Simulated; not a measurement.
# Ba on Ir(100): change of the work function, part 2 of 4

How does one ordered layer of Ba (hollow site) change the work function of Ir(100), and what dipole does each adsorbate carry?

Plane-wave DFT, PBE, built-in PAW (the session's first sound run).

So far, work function, upper face (eV): step 2 (the clean slab) 5.56.

### Step 3. Adsorbate added

System of this step: Ba/Ir(100). The cell holds 17 atoms: 16 Ir and 1 Ba. Its edges and angles: a = 5.431 Å, b = 5.431 Å, c = 26.951 Å, α = 90.0°, β = 90.0°, γ = 90.0°. Vacuum lies along c.

The clean slab as it ended is repeated in the plane and the adsorbate is set on one face; the cell's size fixes the coverage, and the k-mesh shrinks with it to keep the sampling density about even. Adsorbate and upper layers relax, since the dipole depends on the height.

Input file input.yaml:

```yaml
crystal:
  lattice:
    - [5.4305800796, 0.0, 0.0]
    - [0.0, 5.4305800796, 0.0]
    - [0.0, 0.0, 26.9507027149]
  atoms:
    - { symbol: Ir, position: [0.25, 0.25, 0.333943055] }
    - { symbol: Ir, position: [0.0, 0.0, 0.4051842401] }
    - { symbol: Ir, position: [0.25, 0.25, 0.4781905771] }
    - { symbol: Ir, position: [0.0, 0.0, 0.5470538333] }
    - { symbol: Ir, position: [0.25, 0.75, 0.333943055] }
    - { symbol: Ir, position: [0.0, 0.5, 0.4051842401] }
    - { symbol: Ir, position: [0.25, 0.75, 0.4781905771] }
    - { symbol: Ir, position: [0.0, 0.5, 0.5470538333] }
    - { symbol: Ir, position: [0.75, 0.25, 0.333943055] }
    - { symbol: Ir, position: [0.5, 0.0, 0.4051842401] }
    - { symbol: Ir, position: [0.75, 0.25, 0.4781905771] }
    - { symbol: Ir, position: [0.5, 0.0, 0.5470538333] }
    - { symbol: Ir, position: [0.75, 0.75, 0.333943055] }
    - { symbol: Ir, position: [0.5, 0.5, 0.4051842401] }
    - { symbol: Ir, position: [0.75, 0.75, 0.4781905771] }
    - { symbol: Ir, position: [0.5, 0.5, 0.5470538333] }
    - { symbol: Ba, position: [0.25, 0.25, 0.666056945] }
kpoints:
  mp_grid: { grid: [6, 6, 1] }
hamiltonian:
  xc: pbe
scf:
  occupations: { method: fermi_dirac, width: 0.1 }
  convergence: { dr2_threshold: 1.0e-08 }
efield:
  axis: 3
  dipole_correction: true
  ramp_position: 0.97
  ramp_width: 0.06
relax:
  f_tol: 0.02
  max_steps: 60
  constraints: [{ sites: [0, 1, 4, 5, 8, 9, 12, 13] }]
output:
  bader: true
  dos: { projected: true, e_range: [-8, 4] }
  write_potential: true
  write_density: true
  volumetric_format: npy
  elf: true
```

Started as:

```sh
$ dft run input.yaml --threads 4 --pin off --max-ram 6144MiB --backend cpu --events-out ev --progress --plain --runs-dir out
```

Numbers of over 12 decimals in the logs are rounded to 6 here.

Output:

```text
[...]
Crystal: 17 atoms, lattice volume = 794.809 Å³
Basis set: ecut = 420 eV, 15487 PW (Γ), exchange–correlation on 80×80×384 points (8 copies of the dense FFT grid, shifted against one another)
Bands: 170, of which v1, the nominal top of the filled ones, is band 141 counted from 1 (140 counted from 0)
Symmetry: 8 space group operations
[...]
k-points: 10 of 36
[...]
SCF iter   1: F=—  HF=-196906.162754 eV  |F-HF|=—  |Δ(HF+E_count)|=         —  Δρ=9.53e-3  dr2=2.45e1  ethr=1.77e-3  p=0.627 e·Å  D=1.43e-1 V/Å  ΔV_dip=-3.85 eV  dr2_dipole=1.28e1  V_vac-E_F(+/−)=1.39/5.23 eV  ⟨swp⟩=10.6  Hψ=8659  notcnv=0
[...]
SCF iter  14: F=-196905.661927 eV  HF=-196905.661927 eV  |F-HF|=2.33e-10  |Δ(HF+E_count)|=   2.91e-9  Δρ=2.24e-7  dr2=1.13e-9  ethr=3.55e-12  p=0.503 e·Å  D=1.15e-1 V/Å  ΔV_dip=-3.09 eV  dr2_dipole=3.36e-10  V_vac-E_F(+/−)=2.47/5.56 eV  ⟨swp⟩=14.5  Hψ=12966  notcnv=0
SCF 1 converged in 14 iterations: F = -196905.661927 eV  dr2 = 1.13e-9
[...]
relax step   1: F+E_penalty+E_count = -196905.66192687 eV  Δ(F+E_penalty+E_count) = +0.000e0 eV  max|allowed force component| = 1.970e0 eV/Å  Δτ_max = 0.0000 Å  (14 SCF iters, accepted)
[...]
SCF iter  11: F=-196906.107234 eV  HF=-196906.107234 eV  |F-HF|=1.70e-8  |Δ(HF+E_count)|=   7.81e-8  Δρ=5.24e-7  dr2=8.54e-9  ethr=3.55e-12  p=0.541 e·Å  D=1.23e-1 V/Å  ΔV_dip=-3.32 eV  dr2_dipole=1.41e-10  V_vac-E_F(+/−)=2.25/5.57 eV  ⟨swp⟩=15.1  Hψ=13514  notcnv=0
SCF 2 converged in 11 iterations: F = -196906.107234 eV  dr2 = 8.54e-9
[...]
relax step   2: F+E_penalty+E_count = -196906.10723357 eV  Δ(F+E_penalty+E_count) = -4.453e-1 eV  max|allowed force component| = 1.876e0 eV/Å  Δτ_max = 0.1949 Å  (11 SCF iters, accepted)
[...]
SCF iter  11: F=-196906.453062 eV  HF=-196906.453062 eV  |F-HF|=8.38e-9  |Δ(HF+E_count)|=   3.70e-8  Δρ=3.70e-7  dr2=4.62e-9  ethr=3.55e-12  p=0.582 e·Å  D=1.33e-1 V/Å  ΔV_dip=-3.57 eV  dr2_dipole=1.34e-9  V_vac-E_F(+/−)=2.00/5.57 eV  ⟨swp⟩=9.4  Hψ=11544  notcnv=0
SCF 3 converged in 11 iterations: F = -196906.453062 eV  dr2 = 4.62e-9
relax step   3: F+E_penalty+E_count = -196906.45306224 eV  Δ(F+E_penalty+E_count) = -3.458e-1 eV  max|allowed force component| = 1.430e0 eV/Å  Δτ_max = 0.1932 Å  (11 SCF iters, accepted)
[...]
relax step   4: F+E_penalty+E_count = -196906.65588741 eV  Δ(F+E_penalty+E_count) = -2.028e-1 eV  max|allowed force component| = 5.414e-1 eV/Å  Δτ_max = 0.1950 Å  (10 SCF iters, accepted)
[...]
relax step   5: F+E_penalty+E_count = -196906.69750022 eV  Δ(F+E_penalty+E_count) = -4.161e-2 eV  max|allowed force component| = 2.084e-1 eV/Å  Δτ_max = 0.1091 Å  (9 SCF iters, accepted)
[...]
relax step   6: F+E_penalty+E_count = -196906.70328385 eV  Δ(F+E_penalty+E_count) = -5.784e-3 eV  max|allowed force component| = 3.794e-2 eV/Å  Δτ_max = 0.0156 Å  (8 SCF iters, accepted)
SCF iter   1: F=—  HF=-196906.703438 eV  |F-HF|=—  |Δ(HF+E_count)|=         —  Δρ=1.81e-4  dr2=3.18e-3  ethr=1.29e-5  p=0.618 e·Å  D=1.41e-1 V/Å  ΔV_dip=-3.79 eV  dr2_dipole=1.02e-3  V_vac-E_F(+/−)=1.78/5.57 eV  ⟨swp⟩=2.0  Hψ=2528  notcnv=0  defer=23
[...]
SCF iter   7: F=-196906.703458 eV  HF=-196906.703458 eV  |F-HF|=3.70e-9  |Δ(HF+E_count)|=   6.09e-8  Δρ=3.23e-7  dr2=1.51e-9  ethr=3.55e-12  p=0.618 e·Å  D=1.41e-1 V/Å  ΔV_dip=-3.79 eV  dr2_dipole=1.20e-11  V_vac-E_F(+/−)=1.78/5.57 eV  ⟨swp⟩=9.3  Hψ=11500  notcnv=0
SCF 7 converged in 7 iterations: F = -196906.703458 eV  dr2 = 1.51e-9
relax step   7: F+E_penalty+E_count = -196906.70345763 eV  Δ(F+E_penalty+E_count) = -1.738e-4 eV  max|allowed force component| = 7.682e-3 eV/Å  Δτ_max = 0.0047 Å  (7 SCF iters, accepted)
NSCF: frozen V_eff on 10 k-points
[...]
SCF converged after 7 iterations
Free energy (F): -196906.703458 eV
[...]
Internal energy: -196905.974442 eV  (E = F + TS)
E sigma→0 (E₀):  -196906.338950 eV
Entropy (-TS):   -0.729016 eV (-42.883 meV/atom)
Fermi energy:    5.389070 eV
Dipole field:    D = 0.140626 V/Å  (p = 0.617685 e·Å, saw-weighted, corrected)
Work function:   Φ+ = 1.7816 eV   Φ− = 5.5716 eV
[...]
--- Forces (eV/Å), atoms counted from 1 ---
  atom   1  Ir     0.00000000     0.00000000     0.67348829
  atom   2  Ir     0.06468219     0.06468219    -0.70527738
  atom   3  Ir    -0.00000000     0.00000000     0.00231951
  atom   4  Ir    -0.00137750    -0.00137750    -0.00365594
  atom   5  Ir    -0.00000000     0.00000000     0.70829812
  atom   6  Ir     0.06468219    -0.06468219    -0.70527738
  atom   7  Ir    -0.00000000     0.00000000     0.00661740
  atom   8  Ir    -0.00137750     0.00137750    -0.00365594
  atom   9  Ir    -0.00000000     0.00000000     0.70829812
  atom  10  Ir    -0.06468219     0.06468219    -0.70527738
  atom  11  Ir    -0.00000000     0.00000000     0.00661740
  atom  12  Ir     0.00137750    -0.00137750    -0.00365594
  atom  13  Ir    -0.00000000     0.00000000     0.72139896
  atom  14  Ir    -0.06468219    -0.06468219    -0.70527738
  atom  15  Ir    -0.00000000     0.00000000     0.00768241
  atom  16  Ir     0.00137750     0.00137750    -0.00365594
  atom  17  Ba     0.00000000     0.00000000     0.00101212
  max |Σ_I F_I| component: 9.66e-7 eV/Å
--- Band table (eV; the first three rows and the last of 10) ---
  k-point 0: bands = [... 137 lower, 5.3738, 5.7149, 5.8686, 5.9388, 6.1298, 6.1494, 6.1494, 6.1631, ... 25 higher]
  k-point 1: bands = [... 137 lower, 5.6202, 5.6820, 5.7003, 5.7493, 5.7573, 5.8503, 5.8850, 5.9426, ... 25 higher]
  k-point 2: bands = [... 137 lower, 5.0578, 5.1936, 5.3674, 5.5566, 5.6232, 5.6322, 5.7410, 5.7875, ... 25 higher]
  k-point 9: bands = [... 137 lower, 4.1914, 4.1914, 4.2389, 4.9006, 4.9006, 4.9296, 5.0706, 5.0797, ... 25 higher]
--- Relaxed structure (7 steps of the walk, 7 accepted, 0 SCFs on fresh bases) ---
  F+E_penalty+E_count = -196906.70345763 eV   max|allowed force component| = 7.682e-3 eV/Å
  atoms:
    - { symbol: Ir, position: [0.25, 0.25, 0.333943055] }
    - { symbol: Ir, position: [0.0, 0.0, 0.4051842401] }
    - { symbol: Ir, position: [0.25, 0.25, 0.479777] }
    - { symbol: Ir, position: [-0.00201474, -0.00201474, 0.547941] }
    - { symbol: Ir, position: [0.25, 0.750000, 0.333943055] }
    - { symbol: Ir, position: [0.0, 0.5, 0.4051842401] }
    - { symbol: Ir, position: [0.25, 0.750000, 0.478737] }
    - { symbol: Ir, position: [-0.00201474, 0.502015, 0.547941] }
    - { symbol: Ir, position: [0.750000, 0.25, 0.333943055] }
    - { symbol: Ir, position: [0.5, 0.0, 0.4051842401] }
    - { symbol: Ir, position: [0.750000, 0.25, 0.478737] }
    - { symbol: Ir, position: [0.502015, -0.00201474, 0.547941] }
    - { symbol: Ir, position: [0.750000, 0.750000, 0.333943055] }
    - { symbol: Ir, position: [0.5, 0.5, 0.4051842401] }
    - { symbol: Ir, position: [0.750000, 0.750000, 0.476745] }
    - { symbol: Ir, position: [0.502015, 0.502015, 0.547941] }
    - { symbol: Ba, position: [0.25, 0.25, 0.639621] }
--- Bader charges: 17 sites ---
  site symbol  charge [e]  shift [e]
     0     Ir     -0.0620     0.0000
     1     Ir      0.0510     0.0000
     2     Ir      0.0479     0.0000
     3     Ir     -0.2896     0.0000
     4     Ir     -0.0546     0.0000
     5     Ir      0.0510     0.0000
     6     Ir      0.0403     0.0000
     7     Ir     -0.2896     0.0000
     8     Ir     -0.0546     0.0000
     9     Ir      0.0510     0.0000
    10     Ir      0.0403     0.0000
    11     Ir     -0.2896     0.0000
    12     Ir     -0.0538     0.0000
    13     Ir      0.0510     0.0000
    14     Ir      0.0363     0.0000
    15     Ir     -0.2897     0.0000
    16     Ba      1.0149     0.0000
  estimated error of the sums over rays = 3.2e-4 e
```

Run time: 7.6 min. Hardware: 4 threads of Arm Neoverse V1, shared host; peak memory 3.4 GiB; 30 min of CPU time.

The steps of the relaxation:

```tsv
step	energy less that of the first step (eV)	largest force component (eV/Å)
1	0.0000	1.9703
2	-0.4453	1.8756
3	-0.7911	1.4300
4	-0.9940	0.5414
5	-1.0356	0.2084
6	-1.0414	0.0379
7	-1.0415	0.0077
```

The run keeps the 8 symmetry operations that it works with, so distortions that break them were not tested.

The atoms that moved most (Å):

```tsv
atom	dx	dy	dz	length
Ba17	0.000	0.000	-0.712	0.712
Ir3	0.000	0.000	0.043	0.043
Ir15	0.000	0.000	-0.039	0.039
Ir16	0.011	0.011	0.024	0.028
Ir12	0.011	-0.011	0.024	0.028
Ir8	-0.011	0.011	0.024	0.028
Ir4	-0.011	-0.011	0.024	0.028
Ir11	0.000	0.000	0.015	0.015
```

This step gave:

| Quantity | Value |
| --- | --- |
| energy at zero smearing | -196906.3389 eV |
| work function, upper face | 1.782 eV |
| work function, lower face | 5.572 eV |
| dipole along the normal | 0.6177 e·Å |
| step between the vacuum levels | -3.790 eV |

Running mean over 1.92 Å of the planar mean; the ramp of the sawtooth is left out. Electron's electrostatic potential energy less the Fermi level against z:

```tsv
z (Å)	electron's electrostatic potential energy less the Fermi level (eV)
3.5	5.57
4.0	5.57
4.5	5.57
5.0	5.57
5.5	5.56
6.0	5.52
6.5	5.36
7.0	4.75
7.5	2.23
8.0	-3.49
8.5	-9.48
9.0	-12.3
9.5	-13.0
10.0	-13.2
10.5	-13.3
11.0	-13.3
11.5	-12.9
12.0	-12.8
12.5	-13.1
13.0	-13.5
13.5	-13.8
14.0	-13.8
14.5	-13.2
15.0	-11.7
15.5	-7.81
16.0	-2.99
16.5	-0.897
17.0	-1.54
17.5	-1.99
18.0	-1.35
18.5	-0.138
19.0	0.905
19.5	1.40
20.0	1.59
20.5	1.69
21.0	1.73
21.5	1.76
22.0	1.77
22.5	1.78
23.0	1.78
23.5	1.78
```

The density of states has structure finer than the step of the table below, so its rows give means over 0.5 eV, whole bins alone (the curve runs from -8 to 1.98 eV). Peaks (eV: height): -5.35: 48.1, -3.34: 43.2, -3.19: 39.7, -2.98: 50.9, -2.74: 37.7, -1.98: 45.9, 0.87: 38.9.

The density of states by energy, zero at the Fermi level; means over each step:

```tsv
energy (eV)	density of states (states/eV a cell)
-7.5	5.71
-7.0	10.2
-6.5	16.7
-6.0	19.9
-5.5	16.5
-5.0	15.5
-4.5	17.8
-4.0	17.3
-3.5	23.3
-3.0	23.7
-2.5	16.9
-2.0	27.3
-1.5	20.3
-1.0	22.5
-0.5	21.2
0.0	22.1
0.5	17.6
1.0	23.9
1.5	11.7
```

Projected DOS per atom over height of the atomic layer and energy from the Fermi level. Layers: Ir4 Ir4 Ir4 Ir4 Ba from below.

Ten even steps from '0' (0.01 states/eV) to '9' (2.21 states/eV), each cell a mean:
```
21111
23321
57752
54442
85460
74361
74471
54471
94470
63280
63370
78870
44550
45540
45440
34330
35440
46640
26730
14510
13310
01100
```
Columns: height of the atomic layer (Å) from 9 to 17.2 (not evenly spaced); rows upwards: energy from the Fermi level (eV) from -7.96 to 1.95.

Electrostatic potential energy in the ca plane at fractional y = 0.250, with atoms of Ir and Ba within 0.2 Å of it. With pseudopotentials it is smooth inside the atoms' cores, unlike the true potential.

Values in eV, 8 rows by 16 columns, each cell a mean:
```
 -5 -11   4   5  -8  -9   5   7   8   6   6   8   8   8   8   9
-36 -49   3   5 -42 -45   5   9   9   8   8   8   8   8   8   9
-29 -41   4   5 -35 -37   5   9   9   8   7   8   8   8   8   9
  1  -2   4   4  -1  -1   5   7   7   4   6   7   8   8   8   9
 -5 -11   4   5  -7 -10   5   6  -3 -17   0   7   8   8   8   9
-36 -49   3   6 -40 -46   5   7 -18 -38  -9   6   8   8   8   9
-29 -41   4   6 -33 -39   5   7 -15 -34  -7   6   8   8   8   9
  1  -2   4   4   0  -2   5   6   1  -9   3   7   8   8   8   9
```
Columns run along c (16.0 Å, from fractional 0.30 to 0.89 of the cell; values clipped at the 3rd and 97th percentile), rows up along a (5.4 Å). Atoms in or near the plane, at fractional coordinates: Ir at (0.33, 0.25), Ir at (0.48, 0.25), Ir at (0.33, 0.75), Ir at (0.48, 0.75), Ba at (0.64, 0.25).

Valence density in the ca plane at fractional y = 0.250, with atoms of Ir and Ba within 0.2 Å of it. It is the smooth field of the valence electrons, not physical close to the nuclei.

Values in e/Å³, 8 rows by 16 columns, each cell a mean:
```
0.8 1.2 0.3 0.3 1.0 1.1 0.3 0.2 0.1 0.0 0.0 0.0 0.0 0.0 0.0 0.0
3.9 5.7 0.4 0.3 4.6 5.0 0.3 0.1 0.0 0.0 0.0 0.0 0.0 0.0 0.0 0.0
3.0 4.4 0.4 0.3 3.5 3.9 0.3 0.1 0.0 0.0 0.0 0.0 0.0 0.0 0.0 0.0
0.4 0.6 0.4 0.4 0.6 0.6 0.4 0.3 0.1 0.1 0.0 0.0 0.0 0.0 0.0 0.0
0.8 1.2 0.3 0.3 0.9 1.1 0.3 0.3 0.4 0.8 0.2 0.0 0.0 0.0 0.0 0.0
3.9 5.7 0.4 0.3 4.4 5.2 0.3 0.2 0.8 0.9 0.6 0.0 0.0 0.0 0.0 0.0
3.0 4.4 0.4 0.3 3.4 4.0 0.3 0.2 0.8 1.1 0.5 0.0 0.0 0.0 0.0 0.0
0.4 0.6 0.4 0.3 0.5 0.6 0.4 0.3 0.3 0.5 0.1 0.0 0.0 0.0 0.0 0.0
```
Columns run along c (16.0 Å, from fractional 0.30 to 0.89 of the cell), rows up along a (5.4 Å). Atoms in or near the plane, at fractional coordinates: Ir at (0.33, 0.25), Ir at (0.48, 0.25), Ir at (0.33, 0.75), Ir at (0.48, 0.75), Ba at (0.64, 0.25).

ELF in the ca plane at fractional y = 0.250, with atoms of Ir and Ba within 0.2 Å of it. It is the smooth field of the valence electrons, not physical close to the nuclei.

Ten even steps from '0' (0.00) to '9' (0.87), each cell a mean:
```
33332333333333333334443101111000000000000000
34664332233346633333332100000000000000000000
47667432122476763222222110000000000000000000
57557522122575674222221110000000000000000000
36776332223367753322222110000000000000000000
33443333333234433333443100000000000000000000
44433333433333333334443113432100010000000000
33332333333333333334442368986310011000000000
34664332233346643333322799998521011100000000
47667432122476663222214961289631011100000000
57557522122575574222114940079631011100000000
36776332223367753322213885699621011100000000
33443333333334433333432589997411011100000000
44433333433333333334542136764210011000000000
```
Columns run along c (16.0 Å, from fractional 0.30 to 0.89 of the cell), rows up along a (5.4 Å). Atoms in or near the plane, at fractional coordinates: Ir at (0.33, 0.25), Ir at (0.48, 0.25), Ir at (0.33, 0.75), Ir at (0.48, 0.75), Ba at (0.64, 0.25).

The relaxation took 7 steps and lowered the energy by 1.0 eV; the largest force on the free atoms ends at 0.0077 eV/Å.

By hand: a sheet of dipoles makes a step −p/(ε₀A) in the electron's potential. With e/ε₀ = 180.95 V·Å, p = 0.6177 e·Å and A = 29.49 Å², that is −180.95 × (0.6177) / 29.49 = -3.790 eV, and the two vacuum levels of the run differ by -3.790 eV.

The covered face has 1.78 eV, -3.78 eV against the clean one; the bare back face has moved by -0.00 eV, a measure of how thin the slab is.

### Step 4. Work function against coverage

This step: plane-wave DFT, PBE, built-in PAW; work function against coverage.

The runs are now put side by side.

Numbers from this step:

* work function of the clean face: 5.562 eV
* largest change of the work function: -3.781 eV

Table of work function of the covered face by coverage:

```tsv
coverage (adsorbates/nm²)	work function of the covered face (eV)
0.00	5.56
3.39	1.78
```

The dipole per adsorbate comes from the change of the cell's dipole. Coverage, by row:

```tsv
coverage (1/nm²)	coverage (ML)	work function (eV)	change (eV)	dipole per adsorbate, positive end outwards (debye)	mean height of the added atoms over the highest substrate atom (Å)
3.391	0.25	1.782	-3.781	2.959	2.471
```

### Step 5. The 0.25 ML cell at another level of theory, cutoff 925.187 eV, functional PBE

This step: plane-wave DFT, PBE, norm-conserving.

The geometry is kept and the functional is PBE; other changes against the main runs: norm-conserving files and cutoff 420 → 925.187.

Input file input.yaml:

```yaml
crystal:
  lattice:
    - [5.4305800796, 0.0, 0.0]
    - [0.0, 5.4305800796, 0.0]
    - [0.0, 0.0, 26.9507027149]
  atoms:
    - { symbol: Ir, position: [0.25, 0.25, 0.333943055] }
    - { symbol: Ir, position: [0.0, 0.0, 0.4051842401] }
    - { symbol: Ir, position: [0.25, 0.25, 0.4797772844] }
    - { symbol: Ir, position: [-0.0020147403, -0.0020147403, 0.5479407276] }
    - { symbol: Ir, position: [0.25, 0.75, 0.333943055] }
    - { symbol: Ir, position: [0.0, 0.5, 0.4051842401] }
    - { symbol: Ir, position: [0.25, 0.75, 0.478736612] }
    - { symbol: Ir, position: [-0.0020147403, 0.5020147403, 0.5479407276] }
    - { symbol: Ir, position: [0.75, 0.25, 0.333943055] }
    - { symbol: Ir, position: [0.5, 0.0, 0.4051842401] }
    - { symbol: Ir, position: [0.75, 0.25, 0.478736612] }
    - { symbol: Ir, position: [0.5020147403, -0.0020147403, 0.5479407276] }
    - { symbol: Ir, position: [0.75, 0.75, 0.333943055] }
    - { symbol: Ir, position: [0.5, 0.5, 0.4051842401] }
    - { symbol: Ir, position: [0.75, 0.75, 0.4767448681] }
    - { symbol: Ir, position: [0.5020147403, 0.5020147403, 0.5479407276] }
    - { symbol: Ba, position: [0.25, 0.25, 0.639620556] }
kpoints:
  mp_grid: { grid: [6, 6, 1] }
hamiltonian:
  xc: pbe
  pseudopotentials: { kind: nc }
scf:
  occupations: { method: fermi_dirac, width: 0.1 }
  convergence: { dr2_threshold: 1.0e-08 }
efield:
  axis: 3
  dipole_correction: true
  ramp_position: 0.97
  ramp_width: 0.06
output:
  write_potential: true
  write_density: true
  volumetric_format: npy
```

Output:

```text
[...]
Crystal: 17 atoms, lattice volume = 794.809 Å³
Basis set: ecut = 925.187132 eV, 50805 PW (Γ)
Bands: 170, of which v1, the nominal top of the filled ones, is band 141 counted from 1 (140 counted from 0)
Symmetry: 8 space group operations
[...]
k-points: 10 of 36
[...]
SCF iter   1: F=—  HF=-58232.310940 eV  |F-HF|=—  |Δ(HF+E_count)|=         —  Δρ=3.01e-2  dr2=2.66e1  ethr=3.10e-3  p=0.000 e·Å  D=1.06e-8 V/Å  ΔV_dip=-0.00 eV  dr2_dipole=6.58e-1  V_vac-E_F(+/−)=6.73/6.73 eV  ⟨swp⟩=10.4  Hψ=9269  notcnv=0  defer=30
[...]
SCF iter  14: F=-58228.589276 eV  HF=-58228.589276 eV  |F-HF|=7.42e-9  |Δ(HF+E_count)|=   1.73e-8  Δρ=3.24e-7  dr2=5.19e-9  ethr=3.55e-12  p=0.617 e·Å  D=1.41e-1 V/Å  ΔV_dip=-3.79 eV  dr2_dipole=2.88e-9  V_vac-E_F(+/−)=1.78/5.57 eV  ⟨swp⟩=23.9  Hψ=9905  notcnv=0
SCF 1 converged in 14 iterations: F = -58228.589276 eV  dr2 = 5.19e-9
[...]
SCF converged after 14 iterations
Free energy (F): -58228.589276 eV
[...]
Internal energy: -58227.860184 eV  (E = F + TS)
E sigma→0 (E₀):  -58228.224730 eV
Entropy (-TS):   -0.729092 eV (-42.888 meV/atom)
Fermi energy:    5.426829 eV
Dipole field:    D = 0.140537 V/Å  (p = 0.617294 e·Å, saw-weighted, corrected)
Work function:   Φ+ = 1.7829 eV   Φ− = 5.5705 eV
[...]
--- Band table (eV; the first three rows and the last of 10) ---
  k-point 0: bands = [... 137 lower, 5.4110, 5.7539, 5.9074, 5.9770, 6.1677, 6.1873, 6.1873, 6.2009, ... 25 higher]
  k-point 1: bands = [... 137 lower, 5.6580, 5.7197, 5.7389, 5.7884, 5.7947, 5.8875, 5.9225, 5.9803, ... 25 higher]
  k-point 2: bands = [... 137 lower, 5.0961, 5.2319, 5.4054, 5.5945, 5.6608, 5.6699, 5.7792, 5.8261, ... 25 higher]
  k-point 9: bands = [... 137 lower, 4.2290, 4.2290, 4.2767, 4.9384, 4.9384, 4.9678, 5.1091, 5.1159, ... 25 higher]
```

Elapsed: 5.8 min, on 4 threads; peak memory 5.1 GiB.

The column dr2 measures how far the density is from self-consistency, as an energy; F and HF (Harris–Foulkes) agree once it is small.

Numbers from this step:

* energy at zero smearing: -58228.2247 eV
* work function, upper face: 1.783 eV
* work function, lower face: 5.570 eV
* dipole along the normal: 0.6173 e·Å
* step between the vacuum levels: -3.788 eV

The work function comes to 1.78 eV, +0.00 eV from the first level.

(Continued in part 3 of 4.)

[Logs are printed without paths, hosts, clocks, repeated set-up lines and the standing remarks that a program may print on its own settings, such as how far it seeks lower states.]

[Hosts, paths, dates, database ids (printed as entryN), source tags and the programs' standing remarks are cut or masked in the printed files.]

[Maps of the electrostatic potential energy from the program leave out the sawtooth potential of an applied field or a dipole correction, so their vacuum need not be flat; planar profiles and work functions include it.]

[The density of states shown here was stored with 400 of the rows of the run's finer table, so its peaks can read low, often by over a quarter, or be missed, and its means over a window can be off by a tenth or more.]
